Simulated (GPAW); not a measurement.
# 1T-SiTe2 monolayer: work function by functional and basis, part 2 of 2

Wanted: work functions and dipole of 1T-SiTe2 monolayer, with the cost of each level.

GPAW 26.7.0; GPAW, PAW setups; layer in a repeated cell with vacuum, relaxation of atoms and in-plane cell (the session's first sound run).

So far, upper work function (eV): step 3 (plane waves, PBE) 4.77; step 5 (OptPBE vdW: xc = "optPBE-vdW", GPAW, PAW setups, GPAW) 4.96; step 6 (self-consistent run: xc = "LDA") 5.05; step 7 (self-consistent run: xc = "vdW-DF2", GPAW, PAW setups, GPAW) 5.09; step 8 (self-consistent run: xc = "RPBE") 4.65.

**9. Real-space grid: mode = "fd"**

A real-space grid is a second complete basis, so it checks the plane-wave result.

Contents of run.py:

```python
import json
import numpy as np
from ase import Atoms
from gpaw import GPAW

slab = Atoms(
    ['Te', 'Si', 'Te'],
    positions=[
        [1.89626, 1.09480, 9.00000],
        [0.00000, -0.00000, 10.62293],
        [0.00000, 2.18961, 12.24586]],
    cell=[[3.79251, -0.0, 0.0], [-1.89626, 3.28441, 0.0], [0.0, 0.0, 21.2459]],
    pbc=[True, True, False])

slab.calc = GPAW(mode='fd', h=0.18, xc='PBE', kpts={'size': (9, 9, 1), 'gamma': True},
                 occupations={'name': 'fermi-dirac', 'width': 0.05}, nbands='200%',
                 convergence={'density': 1e-05}, maxiter=200,
                 poissonsolver={'dipolelayer': 'xy'},
                 symmetry={'tolerance': 1e-3}, txt='slab.txt')
result = {}
energy = slab.get_potential_energy()
fermi = slab.calc.get_fermi_level()
v = slab.calc.get_electrostatic_potential().mean((0, 1)) - fermi
n = slab.calc.get_pseudo_density().mean((0, 1))
L = slab.cell[2, 2]
z = np.arange(len(v)) * L / len(v)
low, high = slab.positions[:, 2].min(), slab.positions[:, 2].max()
below, above = np.interp([low - 6.8, high + 6.8], z, v)
slopes = [np.interp(x, z, np.gradient(v, z)) for x in (low - 6.8, high + 6.8)]
eps = np.array([[slab.calc.get_eigenvalues(k, s) for k in range(len(slab.calc.get_ibz_k_points()))]
                for s in range(slab.calc.get_number_of_spins())]) - fermi
top, bottom = eps[eps < 0].max(), eps[eps > 0].min()
dipole = slab.get_dipole_moment()[2]
print(f'energy {energy:.4f} eV, Fermi level {fermi:.4f} eV, dipole {dipole:.5f} e A')
print(f'potential 6.8 A off the faces, from the Fermi level: lower {below:.4f} eV, upper {above:.4f} eV')
print(f'slope of the potential there: lower {slopes[0]:.5f}, upper {slopes[1]:.5f} eV/A')
print(f'nearest levels on the mesh: {top:.4f} and {bottom:.4f} eV')
print('magnetic moment', round(slab.get_magnetic_moment(), 3))
result.update(energy=energy, fermi=fermi, dipole=dipole, below=below, above=above, slopes=slopes, edges=[top, bottom],
              z=z.tolist(), v=v.tolist(), n=n.tolist(), positions=slab.positions.tolist(),
              forces=slab.get_forces(apply_constraint=False).tolist(), moments=slab.get_magnetic_moments().tolist())
json.dump(result, open('result.json', 'w'))
```

Command:

```
$ OMP_NUM_THREADS=1 OPENBLAS_NUM_THREADS=1 python run.py
```

Run time: 49 s. Hardware: 1 thread of Arm Neoverse V2, shared host; peak memory 0.45 GiB.

This step gave:

| Quantity | Value |
| --- | --- |
| dipole along the normal | -4.28e-4 e·Å |
| levels nearest the Fermi level on the mesh | -0.02193, 0.02914 eV from the Fermi level |
| upper work function | 4.770 eV |
| lower work function | 4.764 eV |

The electrostatic potential energy of an electron (without an applied field's), less the Fermi level, planar mean by z:

```
z (Å)  electrostatic potential energy of an electron (without an applied field's), less the Fermi level, planar mean (eV)
    0                                                                                                                4.77
    1                                                                                                                4.76
    2                                                                                                                4.76
    3                                                                                                                4.76
    4                                                                                                                4.76
    5                                                                                                                4.76
    6                                                                                                                4.75
    7                                                                                                                4.54
    8                                                                                                                1.23
    9                                                                                                               -17.6
   10                                                                                                               -4.19
   11                                                                                                               -6.37
   12                                                                                                               -14.6
   13                                                                                                               -1.92
   14                                                                                                                4.33
   15                                                                                                                4.74
   16                                                                                                                4.77
   17                                                                                                                4.77
   18                                                                                                                4.77
   19                                                                                                                4.77
   20                                                                                                                4.77
   21                                                                                                                4.77
```

The upper face's work function is 4.770 eV, against 4.768 eV in the first plane-wave PBE run at this geometry.

**10. Atomic orbitals: mode = "lcao"**

Atom-centred orbitals end a few angstrom from the surface, which tests how much the density's tail matters.

Edit run.py of step 9 so:

```diff
@@ -14,4 +14,4 @@
 
-slab.calc = GPAW(mode='fd', h=0.18, xc='PBE', kpts={'size': (9, 9, 1), 'gamma': True},
-                 occupations={'name': 'fermi-dirac', 'width': 0.05}, nbands='200%',
+slab.calc = GPAW(mode='lcao', basis='dzp', h=0.18, xc='PBE', kpts={'size': (9, 9, 1), 'gamma': True},
+                 occupations={'name': 'fermi-dirac', 'width': 0.05}, nbands='120%',
                  convergence={'density': 1e-05}, maxiter=200,
```

Run time: 24 s. Hardware: 1 thread; peak memory 0.29 GiB.

This step gave:

```yaml
dipole_along_the_normal: -4.29e-4 e·Å
levels_nearest_the_fermi_level_on_the_mesh: -0.05545, 0.09163 eV from the Fermi level
upper_work_function: 4.601 eV
lower_work_function: 4.595 eV
```

The upper face's work function is 4.601 eV, against 4.768 eV in the first plane-wave PBE run at this geometry.

**11. The ladder**

Times are for 1 thread of Arm Neoverse V2, shared host. The runs compared:

```csv
no.,run,upper work function (eV),lower work function (eV),time,memory (GiB)
1,pw,4.768,4.762,14 s,0.19
2,revPBE,4.660,4.653,14 s,0.19
3,optPBE vdW,4.962,4.956,22 s,0.35
4,LDA,5.052,5.046,13 s,0.18
5,vdW DF2,5.087,5.081,22 s,0.35
6,RPBE,4.652,4.646,14 s,0.19
7,fd,4.770,4.764,49 s,0.45
8,lcao,4.601,4.595,24 s,0.29
```

**12. Side by side**

Results and costs are gathered.

This step: comparison of work functions, dipole and cost (GPAW 26.7.0).

Ladder, by row:

```
      step  code  work function, upper (eV)  work function, lower (eV)  dipole (e Å)  wall time (s)  peak memory (GiB)  threads
        pw  GPAW                      4.768                      4.762     -0.001045          14.06               0.19        1
    revPBE  GPAW                       4.66                      4.653     -0.001042          14.22               0.19        1
optPBE-vdW  GPAW                      4.962                      4.956     -0.001042          21.86               0.35        1
       LDA  GPAW                      5.052                      5.046     -0.001057          13.07               0.18        1
   vdW-DF2  GPAW                      5.087                      5.081     -0.001042          21.75               0.35        1
      RPBE  GPAW                      4.652                      4.646     -0.001041          14.23               0.19        1
        fd  GPAW                       4.77                      4.764      -4.28e-4          49.44               0.45        1
      lcao  GPAW                      4.601                      4.595      -4.29e-4          23.68               0.29        1
```

**13. A changed run**

One more run, with changed settings.

This step: GPAW, PAW setups; slab in vacuum (GPAW 26.7.0).

Edit run.py of step 10 so:

```diff
@@ -3,3 +3,3 @@
 from ase import Atoms
-from gpaw import GPAW
+from gpaw import GPAW, PW
 
@@ -14,5 +14,5 @@
 
-slab.calc = GPAW(mode='lcao', basis='dzp', h=0.18, xc='PBE', kpts={'size': (9, 9, 1), 'gamma': True},
-                 occupations={'name': 'fermi-dirac', 'width': 0.05}, nbands='120%',
-                 convergence={'density': 1e-05}, maxiter=200,
+slab.calc = GPAW(mode=PW(400), xc='pbe96', kpts={'size': (9, 9, 1), 'gamma': True},
+                 occupations={'name': 'fermi-dirac', 'width': 0.05}, nbands='200%',
+                 convergence={'density': 1e-05}, maxiter=50,
                  poissonsolver={'dipolelayer': 'xy'},
```

It took 0.6 s on 1 thread; peak memory 0.1 GiB.

The input was rejected at the start.

The program's message: “NameError: Unknown functional: pbe96.”

The change that led to it: xc = "pbe96".

**14. Outcome**

```json
{"work function, upper and lower face": "4.768 and 4.762 eV", "dipole along the normal": "-0.0010 e Å, near the numerical noise"}
```

With plane waves and PBE the work function is 4.77 eV on the upper face and 4.76 eV on the lower. Over the sound runs of the table the upper face's work function spans 4.601 (lcao) to 5.087 eV (vdW-DF2). Atomic orbitals miss the plane-wave value by -0.17 eV, since they describe the tail of the density in the vacuum poorly. The starting lattice was a guess from atomic radii; the relaxation moved it by 11 %. The small printed dipole stands for a step of 15 meV from the lower to the upper face, and the probes find 6.2 meV; values this small are near the numerical noise of both. The layer's cell and atoms come from the relaxation; spin-orbit coupling and temperature are left out.

[Logs are printed without paths, hosts, clocks, repeated set-up lines and the standing remarks that a program may print on its own settings, such as how far it seeks lower states.]

[Hosts, paths, dates, database ids (printed as entryN), source tags and the programs' standing remarks are cut or masked in the printed files.]
